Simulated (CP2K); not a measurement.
# Inner-shell spectrum of formic acid monohydrate, part 2 of 3

Aim: the absorption lines of gas-phase formic acid monohydrate (O K and C K edges), atom by atom, and how they depend on functional, basis and the core-level correction.

CP2K 2026.2; core excitations of formic acid monohydrate by linear-response TDDFT with core-valence separation.

So far. Step 2 (Geometry): The optimisation converged. Bond lengths (Å): O1–C2 1.338, C2–O3 1.223, O–H 0.970 to 1.000, C–H 1.104.

### 4. GW2X correction, O K edge

Level of this step: core excitations by linear-response TDDFT with core-valence separation, all-electron GAPW, PBEh(45%), GW2X correction of the core level (CP2K).

Changed: GW2X switched on. The orbitals of the earlier run with this functional and basis are copied in, so most of the SCF is skipped.

run.inp

```
&GLOBAL
  PROJECT mol
  RUN_TYPE ENERGY
  PRINT_LEVEL LOW
  PREFERRED_DIAG_LIBRARY SCALAPACK
&END GLOBAL
&FORCE_EVAL
  &DFT
    BASIS_SET_FILE_NAME EMSL_BASIS_SETS
    POTENTIAL_FILE_NAME POTENTIAL
    AUTO_BASIS RI_XAS MEDIUM
    CHARGE 0
    &MGRID
      CUTOFF 300
      REL_CUTOFF 50
      NGRIDS 5
    &END MGRID
    &QS
      METHOD GAPW
    &END QS
    &POISSON
      PERIODIC NONE
      PSOLVER WAVELET
    &END POISSON
    &SCF
      SCF_GUESS RESTART
      EPS_SCF 1.0E-07
      MAX_SCF 60
    &END SCF
    &XC
      &XC_FUNCTIONAL
        &HYB_GGA_XC_PBEH
          _BETA 0.45
        &END HYB_GGA_XC_PBEH
      &END XC_FUNCTIONAL
      &HF
        FRACTION 0.45
        &MEMORY
          MAX_MEMORY 4800
        &END MEMORY
      &END HF
    &END XC
    &XAS_TDP
      &DONOR_STATES
        DEFINE_EXCITED BY_INDEX
        ATOM_LIST 1 3 4
        STATE_TYPES 1s 1s 1s
        N_SEARCH 4
        LOCALIZE
      &END DONOR_STATES
      TAMM_DANCOFF T
      N_EXCITED 24
      GRID O 150 200
      &KERNEL
        RI_REGION 3
        &XC_FUNCTIONAL
          &HYB_GGA_XC_PBEH
            _BETA 0.45
          &END HYB_GGA_XC_PBEH
        &END XC_FUNCTIONAL
        &EXACT_EXCHANGE
          FRACTION 0.45
        &END EXACT_EXCHANGE
      &END KERNEL
      &GW2X
      &END GW2X
    &END XAS_TDP
    &LOCALIZE
    &END LOCALIZE
  &END DFT
  &SUBSYS
    &CELL
      ABC 14 14 14
      PERIODIC NONE
    &END CELL
    &TOPOLOGY
      &CENTER_COORDINATES
      &END CENTER_COORDINATES
    &END TOPOLOGY
    &COORD
      O     0.136023   -0.643003    1.232063
      C     0.153620   -1.406383    0.133492
      O     0.046315   -1.004231   -1.016701
      O    -0.128832    1.656525   -0.201097
      H     0.018917    0.307923    0.945822
      H     0.279747   -2.471168    0.398515
      H    -0.137536    1.026379   -0.953582
      H    -0.368255    2.533959   -0.538511
    &END COORD
    &KIND O
      BASIS_SET aug-cc-pVDZ
      POTENTIAL ALL
    &END KIND
    &KIND C
      BASIS_SET aug-cc-pVDZ
      POTENTIAL ALL
    &END KIND
    &KIND H
      BASIS_SET aug-cc-pVDZ
      POTENTIAL ALL
    &END KIND
  &END SUBSYS
&END FORCE_EVAL
```

Run with:

```bash
$ OMP_NUM_THREADS=2 cp2k.psmp -i run.inp -o run.out
```

Numbers of over 12 decimals in the logs are rounded to 6 here.

The program printed:

```text
 [... SCF ...]
 Total energy:                                              -265.966376
 [...]
  # Start of calculations for donor state of type 1s for atom   3 of kind O
    The following localized MO(s) have been associated with the donor state(s)
    based on the overlap with the components of a minimal STO basis:
                                             Spin   MO index     overlap(sum)
                                                1          3          0.99670
    The next best overlap for spin 1 is 0.00000 for MO with index    1
    Mulliken population analysis retricted to the associated MO(s) yields:
                                                  Spin  MO index     charge
                                                     1         3      0.997
    - GW2X correction for donor MO with spin  1 and MO index    3:
                             iteration                convergence (eV)
                                     1                       16.558511
                                     2                        4.874619
                                     3                        0.141945
                                     4                        0.000097
      Final GW2X shift for this donor MO (eV):   4.945774
    Calculations done:
    First singlet XAS excitation energy (eV):                532.504784
    Ionization potentials for XPS (GW2X):                    538.194937
  # Start of calculations for donor state of type 1s for atom   4 of kind O
    The following localized MO(s) have been associated with the donor state(s)
    based on the overlap with the components of a minimal STO basis:
                                             Spin   MO index     overlap(sum)
                                                1          2          0.99784
    The next best overlap for spin 1 is 0.00000 for MO with index    1
    Mulliken population analysis retricted to the associated MO(s) yields:
                                                  Spin  MO index     charge
                                                     1         2      0.998
    - GW2X correction for donor MO with spin  1 and MO index    2:
                             iteration                convergence (eV)
[...]
Final GW2X shift for this donor MO (eV):   5.918592
    Calculations done:
    First singlet XAS excitation energy (eV):                536.098513
    Ionization potentials for XPS (GW2X):                    539.527593
  # Computing the RI 3-center Exchange integrals for batch    2(/   2) of 1 atoms of kind: O
  # Start of calculations for donor state of type 1s for atom   1 of kind O
    The following localized MO(s) have been associated with the donor state(s)
    based on the overlap with the components of a minimal STO basis:
                                             Spin   MO index     overlap(sum)
                                                1          1          0.99674
    The next best overlap for spin 1 is 0.00000 for MO with index    1
    Mulliken population analysis retricted to the associated MO(s) yields:
                                                  Spin  MO index     charge
                                                     1         1      0.997
    - GW2X correction for donor MO with spin  1 and MO index    1:
                             iteration                convergence (eV)
[...]
3                        0.090287
                                     4                        0.000036
      Final GW2X shift for this donor MO (eV):   5.301550
    Calculations done:
    First singlet XAS excitation energy (eV):                535.505512
    Ionization potentials for XPS (GW2X):                    539.748968
  !===========================================================================!
  !     End of TDDFPT driven X-rays absorption spectroscopy calculations      !
  !===========================================================================!
 ENERGY| Total FORCE_EVAL ( QS ) energy [hartree]           -264.834752
```

The job ended after 23 s (2 threads of Arm Neoverse V1, shared host; peak memory 1.6 GiB; 37 s of CPU time).

The closing ENERGY line (-264.835 Ha) differs from the SCF total energy (-265.966 Ha); it is printed after the GW2X step and isn't used here.

Against PBEh(45%) in aug-cc-pVDZ, the leading lines move by +5.31 eV (O1, to 535.51), +4.94 eV (O3, to 532.50) and +5.92 eV (O4, to 536.10).

| atom | GW2X shift (eV) | core ionisation energy (eV) | leading line (eV) | term value (eV) |
| --- | --- | --- | --- | --- |
| O1 | 5.30 | 539.75 | 535.51 | 4.24 |
| O3 | 4.95 | 538.19 | 532.50 | 5.69 |
| O4 | 5.92 | 539.53 | 536.10 | 3.43 |

### 5. C K edge, PBEh(45%), aug-cc-pVDZ

These atoms are excited: C2 (bonded to 2 O and H).

Edit run.inp of step 4 so:

```diff
@@ -45,4 +45,4 @@
         DEFINE_EXCITED BY_INDEX
-        ATOM_LIST 1 3 4
-        STATE_TYPES 1s 1s 1s
+        ATOM_LIST 2
+        STATE_TYPES 1s
         N_SEARCH 4
@@ -52,3 +52,3 @@
       N_EXCITED 24
-      GRID O 150 200
+      GRID C 150 200
       &KERNEL
@@ -64,4 +64,2 @@
       &END KERNEL
-      &GW2X
-      &END GW2X
     &END XAS_TDP
```

The program printed:

```text
 [... SCF ...]
 Total energy:                                              -265.966376
 [...]
  # Start of calculations for donor state of type 1s for atom   2 of kind C
    The following localized MO(s) have been associated with the donor state(s)
    based on the overlap with the components of a minimal STO basis:
                                             Spin   MO index     overlap(sum)
                                                1          4          1.00037
    The next best overlap for spin 1 is 0.00000 for MO with index    1
    Mulliken population analysis retricted to the associated MO(s) yields:
                                                  Spin  MO index     charge
                                                     1         4      1.001
    Calculations done:
    First singlet XAS excitation energy (eV):                283.263958
  !===========================================================================!
  !     End of TDDFPT driven X-rays absorption spectroscopy calculations      !
  !===========================================================================!
 ENERGY| Total FORCE_EVAL ( QS ) energy [hartree]           -265.966376
```

It took 14 s on 2 threads; peak memory 1.6 GiB; 22 s of CPU time.

128 basis functions. The leading line of an atom is its first one with 35 % of the strongest within 2.5 eV of its lowest line over the strength cut. The first lines with a strength over 0.0015, states within 0.01 eV together:

```
                    atom  energy (eV)  states  strength, one atom
C2 (bonded to 2 O and H)       283.26       1              0.0768
                               288.00       1              0.0179
                               289.34       1              0.0046
                               289.59       1              0.0045
                               290.76       1              0.0053
                               290.93       1              0.0131
                               291.69       1              0.0287
```

On this uncorrected scale the thresholds (GW2X ionisation energy less its shift, from the run below) lie at C2 290.0 eV; lines above them are discretised continuum.

Broadened with Gaussians of full width 0.5 eV, alike atoms added (oscillator strength per eV; rows of zeros left out):

```csv
E (eV),sum
282.75,0.008
283.00,0.067
283.25,0.143
283.50,0.078
283.75,0.011
287.50,0.002
287.75,0.017
288.00,0.034
288.25,0.017
288.50,0.003
288.75,0.001
289.00,0.003
289.25,0.011
289.50,0.015
289.75,0.009
290.00,0.002
290.25,0.001
290.50,0.008
290.75,0.027
291.00,0.029
291.25,0.015
291.50,0.037
291.75,0.052
292.00,0.021
292.25,0.005
292.50,0.005
292.75,0.005
293.00,0.004
293.25,0.004
293.50,0.012
293.75,0.033
294.00,0.038
294.25,0.020
294.50,0.010
294.75,0.011
295.00,0.016
295.25,0.011
295.50,0.009
```

### 6. GW2X correction, C K edge

Changed: GW2X switched on. The orbitals of the earlier run with this functional and basis are copied in, so most of the SCF is skipped.

Edit run.inp of step 5 so:

```diff
@@ -64,2 +64,4 @@
       &END KERNEL
+      &GW2X
+      &END GW2X
     &END XAS_TDP
```

The program printed:

```text
 [... SCF ...]
 Total energy:                                              -265.966376
 [...]
  # Start of calculations for donor state of type 1s for atom   2 of kind C
    The following localized MO(s) have been associated with the donor state(s)
    based on the overlap with the components of a minimal STO basis:
                                             Spin   MO index     overlap(sum)
                                                1          4          1.00037
[...]
3                        0.004575
      Final GW2X shift for this donor MO (eV):   7.265052
    Calculations done:
    First singlet XAS excitation energy (eV):                290.529011
    Ionization potentials for XPS (GW2X):                    297.289702
  !===========================================================================!
  !     End of TDDFPT driven X-rays absorption spectroscopy calculations      !
  !===========================================================================!
 ENERGY| Total FORCE_EVAL ( QS ) energy [hartree]           -264.834752
```

Elapsed: 16 s, on 2 threads; peak memory 1.6 GiB; 25 s of CPU time.

The closing ENERGY line (-264.835 Ha) differs from the SCF total energy (-265.966 Ha); it is printed after the GW2X step and isn't used here.

Against PBEh(45%) in aug-cc-pVDZ, the leading line moves by +7.27 eV, to 290.53 eV.

| atom | GW2X shift (eV) | core ionisation energy (eV) | leading line (eV) | term value (eV) |
| --- | --- | --- | --- | --- |
| C2 | 7.27 | 297.29 | 290.53 | 6.76 |

### 7. Another functional, O K edge

Changed: functional from PBEh(45%) to PBE0.

run.inp

```
&GLOBAL
  PROJECT mol
  RUN_TYPE ENERGY
  PRINT_LEVEL LOW
  PREFERRED_DIAG_LIBRARY SCALAPACK
&END GLOBAL
&FORCE_EVAL
  &DFT
    BASIS_SET_FILE_NAME EMSL_BASIS_SETS
    POTENTIAL_FILE_NAME POTENTIAL
    AUTO_BASIS RI_XAS MEDIUM
    CHARGE 0
    &MGRID
      CUTOFF 300
      REL_CUTOFF 50
      NGRIDS 5
    &END MGRID
    &QS
      METHOD GAPW
    &END QS
    &POISSON
      PERIODIC NONE
      PSOLVER WAVELET
    &END POISSON
    &SCF
      SCF_GUESS ATOMIC
      EPS_SCF 1.0E-07
      MAX_SCF 60
    &END SCF
    &XC
      &XC_FUNCTIONAL
        &HYB_GGA_XC_PBEH
        &END HYB_GGA_XC_PBEH
      &END XC_FUNCTIONAL
      &HF
        FRACTION 0.25
        &MEMORY
          MAX_MEMORY 4800
        &END MEMORY
      &END HF
    &END XC
    &XAS_TDP
      &DONOR_STATES
        DEFINE_EXCITED BY_INDEX
        ATOM_LIST 1 3 4
        STATE_TYPES 1s 1s 1s
        N_SEARCH 4
        LOCALIZE
      &END DONOR_STATES
      TAMM_DANCOFF T
      N_EXCITED 24
      GRID O 150 200
      &KERNEL
        RI_REGION 3
        &XC_FUNCTIONAL
          &HYB_GGA_XC_PBEH
          &END HYB_GGA_XC_PBEH
        &END XC_FUNCTIONAL
        &EXACT_EXCHANGE
          FRACTION 0.25
        &END EXACT_EXCHANGE
      &END KERNEL
    &END XAS_TDP
    &LOCALIZE
    &END LOCALIZE
  &END DFT
  &SUBSYS
    &CELL
      ABC 14 14 14
      PERIODIC NONE
    &END CELL
    &TOPOLOGY
      &CENTER_COORDINATES
      &END CENTER_COORDINATES
    &END TOPOLOGY
    &COORD
      O     0.136023   -0.643003    1.232063
      C     0.153620   -1.406383    0.133492
      O     0.046315   -1.004231   -1.016701
      O    -0.128832    1.656525   -0.201097
      H     0.018917    0.307923    0.945822
      H     0.279747   -2.471168    0.398515
      H    -0.137536    1.026379   -0.953582
      H    -0.368255    2.533959   -0.538511
    &END COORD
    &KIND O
      BASIS_SET aug-cc-pVDZ
      POTENTIAL ALL
    &END KIND
    &KIND C
      BASIS_SET aug-cc-pVDZ
      POTENTIAL ALL
    &END KIND
    &KIND H
      BASIS_SET aug-cc-pVDZ
      POTENTIAL ALL
    &END KIND
  &END SUBSYS
&END FORCE_EVAL
```

The program printed:

```text
 [... SCF ...]
 Total energy:                                              -265.965346
 [...]
  # Start of calculations for donor state of type 1s for atom   3 of kind O
    The following localized MO(s) have been associated with the donor state(s)
    based on the overlap with the components of a minimal STO basis:
                                             Spin   MO index     overlap(sum)
                                                1          3          0.99612
[...]
Mulliken population analysis retricted to the associated MO(s) yields:
                                                  Spin  MO index     charge
                                                     1         1      0.996
    Calculations done:
    First singlet XAS excitation energy (eV):                521.648454
  !===========================================================================!
  !     End of TDDFPT driven X-rays absorption spectroscopy calculations      !
  !===========================================================================!
 ENERGY| Total FORCE_EVAL ( QS ) energy [hartree]           -265.965346
```

Elapsed: 64 s, on 2 threads; peak memory 1.7 GiB; 1.8 min of CPU time.

Against PBEh(45%) in aug-cc-pVDZ, the leading lines move by -8.55 eV (O1, to 521.65), -7.78 eV (O3, to 519.78) and -8.47 eV (O4, to 521.71); the strength of O1's goes from 0.0201 to 0.0163. The next line of O1 over the strength cut lies 1.59 eV higher, against 2.18.

### 8. Another basis, O K edge

Changed: basis from aug-cc-pVDZ to 6-311G**.

run.inp

```
&GLOBAL
  PROJECT mol
  RUN_TYPE ENERGY
  PRINT_LEVEL LOW
  PREFERRED_DIAG_LIBRARY SCALAPACK
&END GLOBAL
&FORCE_EVAL
  &DFT
    BASIS_SET_FILE_NAME EMSL_BASIS_SETS
    POTENTIAL_FILE_NAME POTENTIAL
    AUTO_BASIS RI_XAS MEDIUM
    CHARGE 0
    &MGRID
      CUTOFF 300
      REL_CUTOFF 50
      NGRIDS 5
    &END MGRID
    &QS
      METHOD GAPW
    &END QS
    &POISSON
      PERIODIC NONE
      PSOLVER WAVELET
    &END POISSON
    &SCF
      SCF_GUESS ATOMIC
      EPS_SCF 1.0E-07
      MAX_SCF 60
    &END SCF
    &XC
      &XC_FUNCTIONAL
        &HYB_GGA_XC_PBEH
          _BETA 0.45
        &END HYB_GGA_XC_PBEH
      &END XC_FUNCTIONAL
      &HF
        FRACTION 0.45
        &MEMORY
          MAX_MEMORY 4800
        &END MEMORY
      &END HF
    &END XC
    &XAS_TDP
      &DONOR_STATES
        DEFINE_EXCITED BY_INDEX
        ATOM_LIST 1 3 4
        STATE_TYPES 1s 1s 1s
        N_SEARCH 4
        LOCALIZE
      &END DONOR_STATES
      TAMM_DANCOFF T
      N_EXCITED 24
      GRID O 150 200
      &KERNEL
        RI_REGION 3
        &XC_FUNCTIONAL
          &HYB_GGA_XC_PBEH
            _BETA 0.45
          &END HYB_GGA_XC_PBEH
        &END XC_FUNCTIONAL
        &EXACT_EXCHANGE
          FRACTION 0.45
        &END EXACT_EXCHANGE
      &END KERNEL
    &END XAS_TDP
    &LOCALIZE
    &END LOCALIZE
  &END DFT
  &SUBSYS
    &CELL
      ABC 14 14 14
      PERIODIC NONE
    &END CELL
    &TOPOLOGY
      &CENTER_COORDINATES
      &END CENTER_COORDINATES
    &END TOPOLOGY
    &COORD
      O     0.136023   -0.643003    1.232063
      C     0.153620   -1.406383    0.133492
      O     0.046315   -1.004231   -1.016701
      O    -0.128832    1.656525   -0.201097
      H     0.018917    0.307923    0.945822
      H     0.279747   -2.471168    0.398515
      H    -0.137536    1.026379   -0.953582
      H    -0.368255    2.533959   -0.538511
    &END COORD
    &KIND O
      BASIS_SET 6-311G**
      POTENTIAL ALL
    &END KIND
    &KIND C
      BASIS_SET 6-311G**
      POTENTIAL ALL
    &END KIND
    &KIND H
      BASIS_SET 6-311G**
      POTENTIAL ALL
    &END KIND
  &END SUBSYS
&END FORCE_EVAL
```

The program printed:

```text
 [... SCF ...]
 Total energy:                                              -265.994002
 [...]
  # Start of calculations for donor state of type 1s for atom   3 of kind O
    The following localized MO(s) have been associated with the donor state(s)
    based on the overlap with the components of a minimal STO basis:
                                             Spin   MO index     overlap(sum)
                                                1          3          0.99928
[...]
Mulliken population analysis retricted to the associated MO(s) yields:
                                                  Spin  MO index     charge
                                                     1         1      1.000
    Calculations done:
    First singlet XAS excitation energy (eV):                529.725100
  !===========================================================================!
  !     End of TDDFPT driven X-rays absorption spectroscopy calculations      !
  !===========================================================================!
 ENERGY| Total FORCE_EVAL ( QS ) energy [hartree]           -265.994002
```

Elapsed: 48 s, on 2 threads; peak memory 1.5 GiB.

Against PBEh(45%) in aug-cc-pVDZ, the leading lines move by -0.47 eV (O1, to 529.73), -0.58 eV (O3, to 526.98) and -0.45 eV (O4, to 529.73). The next line of O1 over the strength cut lies 2.75 eV higher, against 2.18.

| atom | energy (eV) | states | strength, one atom |
| --- | --- | --- | --- |
| O1 (bonded to C and H, gives 1 H bond) | 529.73 | 1 | 0.0208 |
|  | 532.48 | 1 | 0.0183 |
|  | 533.74 | 1 | 0.0142 |
|  | 534.58 | 1 | 0.0019 |
| O3 (bonded to C, takes 1 H bond) | 526.98 | 1 | 0.0407 |
|  | 532.01 | 1 | 0.0049 |
|  | 532.77 | 1 | 0.0041 |
|  | 534.40 | 1 | 0.0084 |
| O4 (bonded to 2 H, gives 1 H bond, takes 1) | 529.73 | 1 | 0.0181 |
|  | 531.73 | 1 | 0.0397 |
|  | 533.48 | 1 | 0.0144 |
|  | 537.74 | 1 | 0.0028 |

(Continued in part 3 of 3.)

[Banner, clock and machine lines of the logs are left out without a mark of their own.]

[Logs are printed without paths, hosts, clocks, repeated set-up lines and the standing remarks that a program may print on its own settings, such as how far it seeks lower states.]

[Hosts, paths, dates, database ids (printed as entryN), source tags and the programs' standing remarks are cut or masked in the printed files.]
